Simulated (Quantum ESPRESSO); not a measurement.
# SrTiO3, cubic perovskite type, strained in the (001) plane: a series in biaxial strain in the plane, part 3 of 8

Wanted: a table for SrTiO3, cubic perovskite type, strained in the (001) plane against biaxial strain in the plane, and what can be fitted to it.

Quantum ESPRESSO 7.5; plane-wave DFT, PBE, GBRV ultrasoft pseudopotentials.

So far. Step 2 (Relaxing cell and ions of the reference):  The last row is no step: it is a fresh SCF in the final cell with a new plane-wave basis, +0 meV from the row before. Step 3 (Relaxing cell and ions, -4 %):  The last row is no step: it is a fresh SCF in the final cell with a new plane-wave basis, -2 meV from the row before.

## 4. SCF with pw.x, -4 %

The self-consistent run of this member.

Input file m0.scf.in:

```
&control
  prefix = 'm0.scf'
  outdir = './out'
  pseudo_dir = './pseudo'
  calculation = 'scf'
  tprnfor = .true.
/
&system
  ibrav = 0
  nat = 5
  ntyp = 3
  ecutwfc = 40
  ecutrho = 200
  occupations = 'fixed'
  nbnd = 24
/
&electrons
  conv_thr = 1e-09
  mixing_beta = 0.6
  electron_maxstep = 120
/
ATOMIC_SPECIES
  Sr  87.6200  sr_pbe_v1.uspp.F.UPF
  O   15.9990  o_pbe_v1.2.uspp.F.UPF
  Ti  47.8670  ti_pbe_v1.4.uspp.F.UPF
CELL_PARAMETERS angstrom
  3.77935072300000 0.00000000000000 0.00000000000000
  0.00000000000000 3.77935072300000 0.00000000000000
  0.00000000000000 0.00000000000000 4.04896657600000
ATOMIC_POSITIONS crystal
  Sr  0.000000000000 0.000000000000 0.000000000000
  O   0.500000000000 0.500000000000 0.000000000000
  Ti  0.500000000000 0.500000000000 0.500000000000
  O   0.500000000000 0.000000000000 0.500000000000
  O   0.000000000000 0.500000000000 0.500000000000
K_POINTS automatic
  6 6 6 0 0 0
```

The run is started by

```sh
$ OMP_NUM_THREADS=1 mpirun -n 4 pw.x -nk 4 -in m0.scf.in > m0.scf.out
```

The log of the run:

```text
[banner, memory and clock lines left out]
Program PWSCF v.7.5 starts
[citation notice left out]

[...]
Message from routine setup:
[...]
bravais-lattice index     =            0
     lattice parameter (alat)  =       7.1419  a.u.
     unit-cell volume          =     390.2790 (a.u.)^3
     number of atoms/cell      =            5
     number of atomic types    =            3
     number of electrons       =        40.00
     number of Kohn-Sham states=           24
     kinetic-energy cutoff     =      40.0000  Ry
     charge density cutoff     =     200.0000  Ry
     scf convergence threshold =      1.0E-09
     mixing beta               =       0.6000
     number of iterations used =            8  plain     mixing
     Exchange-correlation=  SLA  PW   PBX  PBC
                           (   1   4   3   4   0   0   0)

[...]
PseudoPot. # 1 for Sr read from file:
     ./pseudo/sr_pbe_v1.uspp.F.UPF
     Pseudo is Ultrasoft + core correction, Zval = 10.0
     Generated by new atomic code, or converted to UPF format
     Using radial grid of  883 points,  6 beta functions with:
                l(1) =   0
                l(2) =   0
                l(3) =   1
                l(4) =   1
                l(5) =   2
                l(6) =   2
     Q(r) pseudized with  6 coefficients,  rinner =    1.400   1.400   1.400
                                                       1.400   1.400

     PseudoPot. # 2 for O  read from file:
     ./pseudo/o_pbe_v1.2.uspp.F.UPF
     Pseudo is Ultrasoft + core correction, Zval =  6.0
     Generated by new atomic code, or converted to UPF format
     Using radial grid of  737 points,  5 beta functions with:
                l(1) =   0
                l(2) =   0
                l(3) =   1
                l(4) =   1
                l(5) =   2
     Q(r) pseudized with  8 coefficients,  rinner =    0.900   0.900   0.900
                                                       0.900   0.900

     PseudoPot. # 3 for Ti read from file:
     ./pseudo/ti_pbe_v1.4.uspp.F.UPF
     Pseudo is Ultrasoft + core correction, Zval = 12.0
     Generated by new atomic code, or converted to UPF format
     Using radial grid of  851 points,  6 beta functions with:
                l(1) =   0
                l(2) =   0
                l(3) =   1
                l(4) =   1
                l(5) =   2
                l(6) =   2
     Q(r) pseudized with  6 coefficients,  rinner =    1.000   1.000   1.000
                                                       1.000   1.000

     atomic species   valence    mass     pseudopotential
     Sr               10.00    87.62000     Sr( 1.00)
     O                 6.00    15.99900     O ( 1.00)
     Ti               12.00    47.86700     Ti( 1.00)

     16 Sym. Ops., with inversion, found

[...]
number of k points=    40
[...]
Dense  grid:    18663 G-vectors     FFT dimensions: (  36,  36,  36)

     Smooth grid:    13359 G-vectors     FFT dimensions: (  30,  30,  32)

     Check: negative core charge=   -0.000005

     Initial potential from superposition of free atoms

     starting charge      38.9663, renormalised to      40.0000

     negative rho (up, down):  6.461E-02 0.000E+00
     Starting wfcs are   35 randomized atomic wfcs

     per-process dynamical memory:    34.9 Mb

     Self-consistent Calculation

     iteration #  1     ecut=    40.00 Ry     beta= 0.60
     Davidson diagonalization with overlap
     ethr =  1.00E-02,  avg # of iterations =  2.0

     negative rho (up, down):  6.354E-02 0.000E+00

     total energy              =    -286.57572631 Ry
     estimated scf accuracy    <       0.95869657 Ry

     iteration #  2     ecut=    40.00 Ry     beta= 0.60
[...]
negative rho (up, down):  6.363E-02 0.000E+00

[...]
total energy              =    -286.19268830 Ry
     estimated scf accuracy    <       4.14777852 Ry

     iteration #  3     ecut=    40.00 Ry     beta= 0.60
[...]
negative rho (up, down):  6.478E-02 0.000E+00

[...]
total energy              =    -286.98917390 Ry
     estimated scf accuracy    <       0.17792824 Ry

     iteration #  4     ecut=    40.00 Ry     beta= 0.60
[...]
negative rho (up, down):  6.555E-02 0.000E+00

[...]
total energy              =    -286.98697075 Ry
     estimated scf accuracy    <       0.04381270 Ry

     iteration #  5     ecut=    40.00 Ry     beta= 0.60
[...]
negative rho (up, down):  6.569E-02 0.000E+00

[...]
total energy              =    -286.99518599 Ry
     estimated scf accuracy    <       0.00026669 Ry

     iteration #  6     ecut=    40.00 Ry     beta= 0.60
[...]
negative rho (up, down):  6.568E-02 0.000E+00

[...]
total energy              =    -286.99530030 Ry
     estimated scf accuracy    <       0.00026582 Ry

[...]
iteration #  9     ecut=    40.00 Ry     beta= 0.60
[...]
negative rho (up, down):  6.565E-02 0.000E+00

[...]
total energy              =    -286.99532559 Ry
     estimated scf accuracy    <       0.00000060 Ry

     iteration # 10     ecut=    40.00 Ry     beta= 0.60
[...]
negative rho (up, down):  6.565E-02 0.000E+00

[...]
total energy              =    -286.99532573 Ry
     estimated scf accuracy    <          6.8E-09 Ry

     iteration # 11     ecut=    40.00 Ry     beta= 0.60
[...]
negative rho (up, down):  6.565E-02 0.000E+00

[...]
total energy              =    -286.99532574 Ry
     estimated scf accuracy    <          1.4E-09 Ry

     iteration # 12     ecut=    40.00 Ry     beta= 0.60
[...]
negative rho (up, down):  6.565E-02 0.000E+00

[...]
End of self-consistent calculation

          k = 0.0000 0.0000 0.0000 (  1671 PWs)   bands (ev):

   -45.7846 -22.1444 -22.1024 -22.1024 -22.0404  -7.0785  -6.1575  -5.8138
    -4.2171  -4.1125  -4.1125   7.4131   7.7566   7.7566   9.1074   9.3575
     9.3575  10.1036  10.1818  10.1818  12.3976  12.3976  12.5160  14.7066

          k = 0.0000 0.0000 0.1556 (  1655 PWs)   bands (ev):

   -45.7844 -22.1749 -22.1019 -22.1019 -22.0164  -7.1489  -6.1507  -5.7795
    -4.1042  -4.1042  -4.0420   7.1975   7.7281   7.7281   8.9219   9.1118
     9.1118   9.3443  10.0529  10.0529  12.5461  12.8742  12.8742  15.3737

[...]
highest occupied, lowest unoccupied level (ev):    10.6011   12.3976

!    total energy              =    -286.99532574 Ry
     estimated scf accuracy    <          7.3E-11 Ry

     The total energy is the sum of the following terms:
     one-electron contribution =     -74.33320161 Ry
     hartree contribution      =      60.30333923 Ry
     xc contribution           =     -58.60661809 Ry
     ewald contribution        =    -214.35884526 Ry

     convergence has been achieved in  12 iterations

     negative rho (up, down):  6.565E-02 0.000E+00

     Forces acting on atoms (cartesian axes, Ry/au):

     atom    1 type  1   force =     0.00000000    0.00000000    0.00000000
     atom    2 type  2   force =     0.00000000    0.00000000    0.00000000
     atom    3 type  3   force =     0.00000000    0.00000000    0.00000000
     atom    4 type  2   force =     0.00000000    0.00000000    0.00000000
     atom    5 type  2   force =     0.00000000    0.00000000    0.00000000

     Total force =     0.000000     Total SCF correction =     0.000000

[...]
```

It took 10 s on 4 MPI ranks of Intel Xeon at 2.70GHz, shared host; peak memory 0.33 GiB; 38 s of CPU time.

Numbers from this step:

| Quantity | Value |
| --- | --- |
| free energy | -3904.7703 eV |
| conduction bottom, on the run's zero | 12.40 eV |
| gap by band count | 1.797 eV |

(Part 3 of 8 ends here.)

[Logs are printed without paths, hosts, clocks, repeated set-up lines and the standing remarks that a program may print on its own settings, such as how far it seeks lower states.]

[Hosts, paths, dates, database ids (printed as entryN), source tags and the programs' standing remarks are cut or masked in the printed files.]

[Maps of the electrostatic potential energy from the unnamed code leave out the sawtooth potential of an applied field or a dipole correction, so their vacuum need not be flat; planar profiles and work functions include it.]
